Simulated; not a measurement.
# Ge3H (hydrogen-terminated (001) film, symmetric dihydride, 12 layers): band gap by G0W0 on PBEsol, part 2 of 2

How far does one-shot GW move the PBEsol gap of Ge3H (hydrogen-terminated (001) film, symmetric dihydride, 12 layers)?

PBEsol, then G0W0 on it, plane waves, PAW. Known limits of the many-body steps: not at the basis limit; coarse mesh for a sheet; no spin-orbit coupling.

So far. Step 2 (Bands along the symmetry lines): The gap is direct, at Γ.

**3. G0W0 on the 4×4×1 mesh**

G0W0 replaces the xc potential by the self-energy, built once from these orbitals. Only a window of levels is corrected, while the sums run over the empty bands that the input names. This step takes PAW set soft_1 files.

This step: G0W0 on PBEsol, plane waves, PAW; PAW set soft_1.

input.yaml reads:

```yaml
crystal:
  lattice:
    - [4.000810168, 0.0, 0.0]
    - [0.0, 4.000810168, 0.0]
    - [0.0, 0.0, 57.9]
  atoms:
    - { symbol: Ge, position: [0.0, 0.0, 0.366173649] }
    - { symbol: Ge, position: [1.0, 0.5, 0.3900647098] }
    - { symbol: Ge, position: [0.5, 0.5, 0.4144551672] }
    - { symbol: Ge, position: [0.5, 1.0, 0.4388543151] }
    - { symbol: Ge, position: [0.0, 0.0, 0.4633043648] }
    - { symbol: Ge, position: [1.0, 0.5, 0.4877660113] }
    - { symbol: Ge, position: [0.5, 0.5, 0.5122339887] }
    - { symbol: Ge, position: [0.5, 1.0, 0.5366956352] }
    - { symbol: Ge, position: [0.0, 0.0, 0.5611456849] }
    - { symbol: Ge, position: [1.0, 0.5, 0.5855448328] }
    - { symbol: Ge, position: [0.5, 0.5, 0.6099352902] }
    - { symbol: Ge, position: [0.5, 1.0, 0.633826351] }
    - { symbol: H, position: [0.3048298095, 1.0, 0.3500164872] }
    - { symbol: H, position: [0.6951701905, 1.0, 0.3500164872] }
    - { symbol: H, position: [0.1951701905, 1.0, 0.6499835128] }
    - { symbol: H, position: [0.8048298095, 0.0, 0.6499835128] }
  periodic: [true, true, false]
kpoints:
  mp_grid: { grid: [4, 4, 1] }
hamiltonian:
  xc: pbesol
  pseudopotentials: { kind: paw, paw: { folder: soft_1 }, xc_functional: pbe }
scf:
  occupations: { method: fixed }
  convergence: { dr2_threshold: 1.0e-10 }
gw:
  n_empty_bands: 1366
  ecut_chi: 75.0
  qp_bands: [v4, c4]
  qp_kpoints: band_edges
  screening: { model: contour_deformation }
```

On the command line:

```bash
> dft run input.yaml --threads 3 --pin off --max-ram 92160MiB --backend cuda --events-out ev --progress --plain --runs-dir out --devices 1 --max-vram 13GiB
```

Numbers of over 12 decimals in the logs are rounded to 6 here.

Log:

```text
GPUs: using 1 of 1 available (devices: 1).
[...]
GPU FFT provider: cuFFT
GPU libraries: cuBLAS 13.8.2, cuFFT 12.4.0, cuSOLVER 12.3.4
Crystal: 16 atoms, lattice volume = 926.775 Å³
Basis set: ecut = 420 eV, 18137 PW (Γ)
Bands: 104, of which v1, the nominal top of the filled ones, is band 86 counted from 1 (85 counted from 0)
Symmetry: 8 space group operations
[...]
k-points: 9 of 16
[...]
GPU buffer pool allocated for 291600 grid points (all kernels)
[...]
SCF iter   1: F=—  HF=-51104.160201 eV  |F-HF|=—  |Δ(HF+E_count)|=         —  Δρ=2.63e-2  dr2=5.37e0  ethr=3.10e-3  ⟨swp⟩=5.9  Hψ=3188  notcnv=0  defer=133
[...]
SCF iter  15: F=-51102.837673 eV  HF=-51102.837673 eV  |F-HF|=1.86e-9  |Δ(HF+E_count)|=  8.73e-11  Δρ=2.66e-8  dr2=7.37e-12  ethr=1.00e-12  ⟨swp⟩=1.8  Hψ=1866  notcnv=0
SCF 1 converged in 15 iterations: F = -51102.837673 eV  dr2 = 7.37e-12
[...]
NSCF: frozen V_eff on 9 k-points
the band table was solved once the SCF had ended and its energy, with any forces and stress, was formed, with the checks that follow a solve (4231 applications of the Hamiltonian). They found nothing against the state; the energy, forces and stress were not computed again (output.eigenvalues in the input reference)
[...]
WARN: eigensolver did not converge (k=1): 2 band(s) unlocked after 6 eigensolves, warm-restarted (20 sweeps on the last) at ethr=2.44e-11 eV (storage-precision floor; scheduled 1.00e-12 eV) (lowest unlocked band 1455, counted from 0; max residual 3.89e-4 eV among the unlocked bands, 3.89e-4 eV over every band; other slots of this pass that fall short are told together in one closing line; warning suppressed until the next SCF loop or pass starts)
G₀W₀ screening: q 1/9
[... further progress lines ...]
SCF converged after 15 iterations
Free energy (F): -51102.837673 eV
[...]
Internal energy: -51102.837673 eV  (E = F + TS)
E sigma→0 (E₀):  -51102.837673 eV
Fermi energy:    -4.347518 eV
[...]
--- Band table (eV; the first three rows and the last of 9) ---
  k-point 0: bands = [... 82 lower, -4.9985, -4.9935, -4.3554, -4.3475, -3.6926, -3.4900, -3.4798, -3.2046, ... 14 higher]
  k-point 1: bands = [... 82 lower, -5.4124, -5.4007, -5.0521, -4.6223, -3.1872, -3.1495, -2.9000, -2.6814, ... 14 higher]
  k-point 2: bands = [... 82 lower, -5.5587, -5.5297, -5.5081, -5.4924, -3.6418, -3.5740, -2.8949, -2.6563, ... 14 higher]
  k-point 8: bands = [... 82 lower, -7.2572, -7.2572, -7.2515, -7.2515, -3.1135, -3.1135, -3.0386, -3.0386, ... 14 higher]
  ° read free of the cell's end (the report's vacuum.weakly_bound_levels)
--- G₀W₀: contour deformation, 7 samples at zero and on the imaginary axis and 1 off it, 16 q-points, 1366 empty bands' worth ---
  eigenvalues of the whole cell's RPA ε∞ on this k-mesh (on a slab, of 1 + 4πα/V) = 1.2926, 16.2313, 16.8764; static W/v taken at q = 0 is 0.151715
  band pass: the eigensolver left bands unlocked in 1 slot; of largest residual, k=1: 1 band unlocked, the lowest band 1456 (counted from 1), max residual 3.89e-4 eV over all its bands; `*` marks the rows of those k-points, and any row can be off: every row's sums read bands of every k-point
  gw.qp_kpoints: band_edges: 6 of 9 stored k-points solved, in 1 pass; an edge of the gap read off the rows below is read off those points alone
    valence top: of the k-points left out ik 4 came nearest to being solved in a further pass, in band 85 (counted from 1, as in the quasiparticle table): it holds the edge there only if its correction is more favourable than any solved in that band by at least 1.314 eV; those differ by 0.142 eV
    conduction bottom: of the k-points left out ik 4 came nearest to being solved in a further pass, in band 87 (counted from 1, as in the quasiparticle table): it holds the edge there only if its correction is more favourable than any solved in that band by at least 0.734 eV; those differ by 0.245 eV
    ik  band        ε_KS         Σx   Σc(E_QP)       V_xc       Z   E_QP_lin       E_QP  E_QP is
     0    83     -4.9985   -15.1179     1.1549   -13.7149  0.7372    -5.2416    -5.2467  root
     0    84     -4.9935   -15.4676     1.3299   -13.8324  0.7378    -5.2994    -5.2987  root
     0    85     -4.3554   -15.2337     0.8829   -14.2051  0.7238    -4.5026    -4.5012  root
     0    86     -4.3475   -15.4091     0.9645   -14.2718  0.7233    -4.5224    -4.5203  root
     0    87     -3.6926   -11.8392    -3.3011   -15.4537  0.7282    -3.3708    -3.3792  root
     0    88     -3.4900    -7.7015    -3.6925   -11.5268  0.7299    -3.3560    -3.3572  root
     0    89     -3.4798    -7.4487    -3.7167   -11.2845  0.7302    -3.3597    -3.3607  root
     0    90     -3.2046    -7.5191    -3.7254   -11.3871  0.7155    -3.0588    -3.0621  root
     1    83     -5.4124   -14.5686     0.9273   -13.5330  0.7179    -5.5214    -5.5206  root *
     1    84     -5.4007   -14.3788     0.8802   -13.3865  0.7199    -5.5136    -5.5128  root *
     1    85     -5.0521   -15.5236     1.3413   -13.9060  0.7023    -5.3286    -5.3283  root *
     1    86     -4.6223   -15.4733     1.0877   -14.1862  0.7207    -4.8246    -4.8217  root *
     1    87     -3.1872    -9.9030    -3.5900   -13.7679  0.7254    -2.9061    -2.9123  root *
     1    88     -3.1495    -9.7214    -3.5690   -13.5394  0.7282    -2.8957    -2.9006  root *
     1    89     -2.9000    -7.7499    -3.8861   -11.8058  0.7234    -2.7278    -2.7302  root *
     1    90     -2.6814    -8.2465    -3.8733   -12.3202  0.7027    -2.4801    -2.4810  root *
     2    83     -5.5587   -15.3194     1.4610   -13.6083  0.7094    -5.8146    -5.8088  root
     2    84     -5.5297   -15.3704     1.4496   -13.6563  0.7046    -5.8016    -5.7943  root
     2    85     -5.5081   -15.3639     1.4472   -13.6718  0.7109    -5.7584    -5.7530  root
     2    86     -5.4924   -15.3852     1.4418   -13.6926  0.7093    -5.7488    -5.7432  root
     2    87     -3.6418    -9.8360    -3.4456   -13.5190  0.7303    -3.4002    -3.4046  root
     2    88     -3.5740   -10.0231    -3.4733   -13.7523  0.7296    -3.3130    -3.3182  root
     2    89     -2.8949    -9.2324    -3.7518   -13.3141  0.7942    -2.5244    -2.5649  root
     2    90     -2.6563    -9.3327    -3.8532   -13.5151  0.7255    -2.3126    -2.3271  root
     3    83     -5.4078   -14.4580     0.9211   -13.4086  0.7185    -5.5371    -5.5360  root
     3    84     -5.2077   -14.9498     1.0295   -13.7657  0.7184    -5.3639    -5.3623  root
     3    85     -5.0073   -15.3331     1.2301   -13.8738  0.7047    -5.2482    -5.2364  root
     3    86     -4.6083   -15.4075     1.0451   -14.1758  0.7208    -4.7973    -4.7948  root
     3    87     -3.2546    -9.6499    -3.5166   -13.4087  0.7272    -3.0078    -3.0124  root
     3    88     -2.9979    -9.8975    -3.5413   -13.6967  0.7240    -2.7346    -2.7401  root
     3    89     -2.9379    -7.8551    -3.8283   -11.8498  0.7234    -2.7692    -2.7716  root
     3    90     -2.6970    -8.0945    -3.8660   -12.1610  0.7051    -2.4984    -2.4967  root
     6    83     -5.5195   -15.3682     1.4521   -13.6618  0.7087    -5.7801    -5.7737  root
     6    84     -5.5195   -15.3682     1.4521   -13.6618  0.7087    -5.7801    -5.7737  root
     6    85     -5.4598   -15.4775     1.4612   -13.7280  0.7020    -5.7571    -5.7480  root
     6    86     -5.4598   -15.4775     1.4612   -13.7280  0.7020    -5.7571    -5.7480  root
     6    87     -3.5680   -10.0654    -3.3971   -13.6897  0.7289    -3.3369    -3.3409  root
     6    88     -3.5680   -10.0654    -3.3971   -13.6897  0.7289    -3.3369    -3.3409  root
     6    89     -2.7192    -9.4341    -3.7726   -13.5340  0.7404    -2.3714    -2.3918  root
     6    90     -2.7192    -9.4341    -3.7726   -13.5340  0.7404    -2.3714    -2.3918  root
     8    83     -7.2572   -15.0838     2.0864   -12.6586  0.6884    -7.6075    -7.5960  root
     8    84     -7.2572   -15.0838     2.0864   -12.6586  0.6884    -7.6075    -7.5960  root
     8    85     -7.2515   -14.7675     1.9472   -12.5467  0.6887    -7.5318    -7.5252  root
     8    86     -7.2515   -14.7675     1.9472   -12.5467  0.6887    -7.5318    -7.5252  root
     8    87     -3.1135    -7.4033    -3.6282   -11.0999  0.7319    -3.0449    -3.0451  root
     8    88     -3.1135    -7.4033    -3.6282   -11.0999  0.7319    -3.0449    -3.0451  root
     8    89     -3.0386    -7.4841    -3.6639   -11.2198  0.7326    -2.9665    -2.9669  root
     8    90     -3.0386    -7.4841    -3.6639   -11.2198  0.7326    -2.9665    -2.9669  root
```

Run time: 2.2 min. Hardware: 1 × NVIDIA H100 80GB HBM3 (shared by 6 runs) with 3 threads of AMD EPYC 7R13 (Zen 3), shared host; peak memory 7.9 GiB; 3.2 min of CPU time.

Numbers from this step:

```
bands summed                                 : 1452
plane waves in the screening matrix          : 1293
q-points in the mesh                         : 16
G0W0 gap on the mesh                         : 1.097 eV
k of the valence top                         : 0, 0, 0
k of the conduction bottom                   : 0, -0.5, 0
starting gap on the mesh                     : 0.6549 eV
Z at the valence top                         : 0.7238
Z at the conduction bottom                   : 0.7303
least direct G0W0 gap on the computed points : 1.122 eV
```

The gap on the mesh goes from 0.65 eV to 1.10 eV, a correction of +0.44 eV, though a band edge has moved to another state.

Limits: finite bands, cutoff and mesh; coarse mesh for a sheet; no spin-orbit coupling. v1 is the top filled band, c1 the lowest empty one. Levels before and after the correction, in eV, zero at the valence-band top of each column:

|  | conduction bottom | valence top |
| --- | --- | --- |
| Kohn-Sham | 0.65 | 0.00 |
| G0W0 | 1.10 | 0.00 |

|  | level | occupation | energy (eV) |
| --- | --- | --- | --- |
| Kohn-Sham | Γ v3 | 2 | -0.646 |
| Kohn-Sham | Γ v2 | 2 | -0.008 |
| Kohn-Sham | Γ v1 | 2 | 0.000 |
| Kohn-Sham | Γ c1 | 0 | 0.655 |
| Kohn-Sham | Γ c2 | 0 | 0.858 |
| Kohn-Sham | Γ c3 | 0 | 0.868 |
| Kohn-Sham | (0 -0.5 0) v3 | 2 | -1.182 |
| Kohn-Sham | (0 -0.5 0) v2 | 2 | -1.161 |
| Kohn-Sham | (0 -0.5 0) v1 | 2 | -1.145 |
| Kohn-Sham | (0 -0.5 0) c1 | 0 | 0.706 |
| Kohn-Sham | (0 -0.5 0) c2 | 0 | 0.774 |
| Kohn-Sham | (0 -0.5 0) c3 | 0 | 1.453 |
| G0W0 | Γ v3 | 2 | -0.798 |
| G0W0 | Γ v2 | 2 | 0.000 |
| G0W0 | Γ v1 | 2 | -0.019 |
| G0W0 | Γ c1 | 0 | 1.122 |
| G0W0 | Γ c2 | 0 | 1.144 |
| G0W0 | Γ c3 | 0 | 1.140 |
| G0W0 | (0 -0.5 0) v3 | 2 | -1.293 |
| G0W0 | (0 -0.5 0) v2 | 2 | -1.252 |
| G0W0 | (0 -0.5 0) v1 | 2 | -1.242 |
| G0W0 | (0 -0.5 0) c1 | 0 | 1.097 |
| G0W0 | (0 -0.5 0) c2 | 0 | 1.183 |
| G0W0 | (0 -0.5 0) c3 | 0 | 1.936 |

How the two edges are built up, in eV (the quasiparticle level is the starting level plus Σx plus Σc less Vxc):

| run | edge | start | Σx | Σc | Vxc | Z | QP |
| --- | --- | --- | --- | --- | --- | --- | --- |
| G0W0 | valence top | -4.36 | -15.23 | 0.88 | -14.21 | 0.72 | -4.50 |
| G0W0 | conduction bottom | -3.64 | -9.84 | -3.45 | -13.52 | 0.73 | -3.40 |

 Where G0W0 reorders the edges (G0W0), the two states listed lie further apart at the start than the starting gap.

**4. What spin-orbit coupling does to the gap**

The many-body steps leave out spin-orbit coupling, so its effect is taken from a two-component run, with twice the bands.

This step: DFT, PBEsol with spin-orbit coupling, plane waves, PAW; PAW set soft_1.

Edit input.yaml of step 3 so:

```diff
@@ -24,14 +24,16 @@
 kpoints:
-  mp_grid: { grid: [4, 4, 1] }
+  mp_grid: { grid: [6, 6, 1] }
+  band_path:
+    path: [[0.0, 0.0, 0.0], [0.5, 0.0, 0.0], [0.5, 0.5, 0.0], [0.0, 0.5, 0.0]]
+    npoints: 1
 hamiltonian:
   xc: pbesol
-  pseudopotentials: { kind: paw, paw: { folder: soft_1 }, xc_functional: pbe }
+  pseudopotentials: { kind: paw_fr, paw: { folder: soft_1 }, xc_functional: pbe }
 scf:
-  occupations: { method: fixed }
-  convergence: { dr2_threshold: 1.0e-10 }
-gw:
-  n_empty_bands: 1366
-  ecut_chi: 75.0
-  qp_bands: [v4, c4]
-  qp_kpoints: band_edges
-  screening: { model: contour_deformation }
+  occupations: { method: fermi_dirac, width: 0.02 }
+  n_extra_bands: 18
+magnetization:
+  noncollinear: true
+  spin_orbit: true
+output:
+  eigenvalues: true
```

Log:

```text
[...]
GPUs: using 1 of 1 available (devices: 1).
[...]
non-collinear run that drives no moment, with spin-orbit: no starting moment large enough to seed its density (crystal.atoms[].spin), no starting occupations that ask for one, no magnetisation constraint and no magnetic field, so the semilocal B_xc is pinned to zero
[...]
GPU FFT provider: cuFFT
GPU libraries: cuBLAS 13.8.2, cuFFT 12.4.0, cuSOLVER 12.3.4
Crystal: 16 atoms, lattice volume = 926.775 Å³
Basis set: ecut = 420 eV, 18137 PW (Γ)
Bands: 190, of which v1, the nominal top of the filled ones, is band 172 counted from 1 (171 counted from 0)
Symmetry: 8 space group operations + 8 with time reversal
[...]
k-points: 16 of 36
Projection manifold: j_resolved (fully-relativistic pseudo-atomic orbitals)
[...]
GPU buffer pool allocated for 291600 grid points (all kernels)
[...]
SCF iter   1: F=—  HF=-51105.674845 eV  |F-HF|=—  |Δ(HF+E_count)|=         —  Δρ=2.59e-2  dr2=5.24e0  dr2_m=0.00e0 (ungated)  ethr=3.06e-3  |M|=0.00e0 ∫|m|=0.00e0 μB  |m|>n=0.0e0 m-floor=0.0e0 τ_xc=0.0e0  β_m=0.30  ⟨swp⟩=1.8  Hψ=10525  notcnv=0
[...]
spin=Noncollinear: Resta preconditioning applied to the charge; magnetization (m_x, m_y, m_z) channels mix plain (no charge-response kernel on spin).
SCF iter   2: F=—  HF=-51104.952429 eV  |F-HF|=—  |Δ(HF+E_count)|=   7.22e-1  Δρ=1.76e-2  dr2=2.47e0  dr2_m=0.00e0 (ungated)  ethr=3.05e-3  |M|=0.00e0 ∫|m|=0.00e0 μB  |m|>n=0.0e0 m-floor=0.0e0 τ_xc=0.0e0  β_m=0.59  ⟨swp⟩=4.7  Hψ=1964  notcnv=0
[...]
SCF converged after 11 iterations
Magnetization: |M| = 0.0000 μB,  M = (+0.0000, +0.0000, +0.0000) μB
Absolute magnetization: 0.0000 μB (∫|m|)
  site 0: m = (+0.0000, +0.0000, +0.0000) μB, |m| = 0.0000 μB  (R = 0.63 Å)
  site 1: m = (+0.0000, +0.0000, +0.0000) μB, |m| = 0.0000 μB  (R = 1.00 Å)
  site 2: m = (+0.0000, +0.0000, +0.0000) μB, |m| = 0.0000 μB  (R = 1.01 Å)
  site 3: m = (+0.0000, +0.0000, +0.0000) μB, |m| = 0.0000 μB  (R = 1.01 Å)
  site 4: m = (+0.0000, +0.0000, +0.0000) μB, |m| = 0.0000 μB  (R = 1.01 Å)
  site 5: m = (+0.0000, +0.0000, +0.0000) μB, |m| = 0.0000 μB  (R = 1.01 Å)
  site 6: m = (+0.0000, +0.0000, +0.0000) μB, |m| = 0.0000 μB  (R = 1.01 Å)
  site 7: m = (+0.0000, +0.0000, +0.0000) μB, |m| = 0.0000 μB  (R = 1.01 Å)
[...]
site 12: m = (+0.0000, +0.0000, +0.0000) μB, |m| = 0.0000 μB  (R = 0.63 Å)
  site 13: m = (+0.0000, +0.0000, +0.0000) μB, |m| = 0.0000 μB  (R = 0.63 Å)
  site 14: m = (+0.0000, +0.0000, +0.0000) μB, |m| = 0.0000 μB  (R = 0.63 Å)
  site 15: m = (+0.0000, +0.0000, +0.0000) μB, |m| = 0.0000 μB  (R = 0.63 Å)
Free energy (F): -51104.391405 eV
[...]
Internal energy: -51104.391405 eV  (E = F + TS)
E sigma→0 (E₀):  -51104.391405 eV
Entropy (-TS):   -0.000000 eV (-0.000 meV/atom)
Fermi energy:    -4.016186 eV
[...]
--- Band table (eV; the first three rows and the last of 16) ---
  k-point 0: bands = [... 168 lower, -4.4659, -4.4659, -4.3071, -4.3071, -3.7232, -3.7232, -3.5247, -3.5247, ... 14 higher]
  k-point 1: bands = [... 168 lower, -4.9284, -4.9284, -4.4898, -4.4898, -3.1656, -3.1656, -3.0431, -3.0431, ... 14 higher]
  k-point 2: bands = [... 168 lower, -5.1782, -5.1782, -4.9104, -4.9104, -3.4498, -3.4498, -3.4223, -3.4223, ... 14 higher]
  k-point 15: bands = [... 168 lower, -7.2792, -7.2792, -7.2792, -7.2792, -3.1477, -3.1477, -3.1477, -3.1477, ... 14 higher]
  ° read free of the cell's end (the report's vacuum.weakly_bound_levels)
```

Wall time 18 s (1 × NVIDIA H100 80GB HBM3 (shared by 6 runs) with 3 threads); peak memory 1.5 GiB.

This step gave:

```
gap                             : 0.5839 eV
valence top at                  : Γ
conduction bottom at            : Γ
least direct gap                : 0.5839 eV
cell height                     : 57.9 Å
thickness between outer atoms   : 17.37 Å
ionisation potential (top face) : 4.307 eV
electron affinity (top face)    : 3.723 eV
```

The gap stands −0.08 eV against PBEsol.

With spin-orbit coupling the PBEsol gap goes from 0.663 eV to 0.584 eV, a change of −0.079 eV, read at the same corners and edge points and on the mesh. G0W0 puts an edge on another state, which the coupling shifts by another amount, so no sum is formed.

**5. Summary of results**

| Property | Result |
| --- | --- |
| PBEsol gap | 0.66 eV, direct |
| G0W0 gap on the mesh | 1.10 eV, from k = Γ to k = (0.000, -0.500, 0.000) |
| GW settings | 4×4×1 mesh, 1366 empty bands, screening to 75 eV, PAW set soft_1 files |
| known limits | not at the basis limit; coarse mesh for a sheet; no spin-orbit coupling |

In words: The correction moves the gap on the mesh from 0.65 eV to 1.10 eV (+0.44 eV). The two states that bound the G0W0 gap shift by −0.15 and +0.24 eV on the run's own scale; in a sheet such absolute shifts are far from their band limit. G0W0 reorders the edges: its gap runs from Γ to (0.000, -0.500, 0.000), states that lie 0.71 eV apart in PBEsol. Like for like they move by +0.38 eV; the correction varies over the zone, so a rigid shift is only rough here. Z is 0.72 and 0.73 at the edges, as usual for well-defined quasiparticles. The GW step took 2.2 min, about 6.8 times the 19 s of the PBEsol step. Bands and cutoff are finite, so the gap is not at the basis limit. The miss can reach some tenths of an eV and take either sign; the mesh is an error of its own. In a film the band edges may be surface states, so its gap need not approach the bulk's. At these cutoffs the gaps of films stand short of the band limit, often by tenths of an eV, while the trend with thickness is less touched. The mesh in the plane is coarse for a sheet; gap and any exciton binding can still move on denser ones. The many-body steps are scalar-relativistic: spin-orbit coupling is not in them.

[Paths, hosts, dates, memory and timing lines, banners, echoed tables and standing remarks are left out of the program output.]

[Logs are printed without paths, hosts, clocks, repeated set-up lines and the standing remarks that a program may print on its own settings, such as how far it seeks lower states.]

[Runs of the session that timed out or met a known fault of the program may be left out.]

[Cells called generated may have been cut or substituted from an entry of the Crystallography Open Database or the Materials Project.]

[Hosts, paths, dates, database ids (printed as entryN), source tags and the programs' standing remarks are cut or masked in the printed files.]
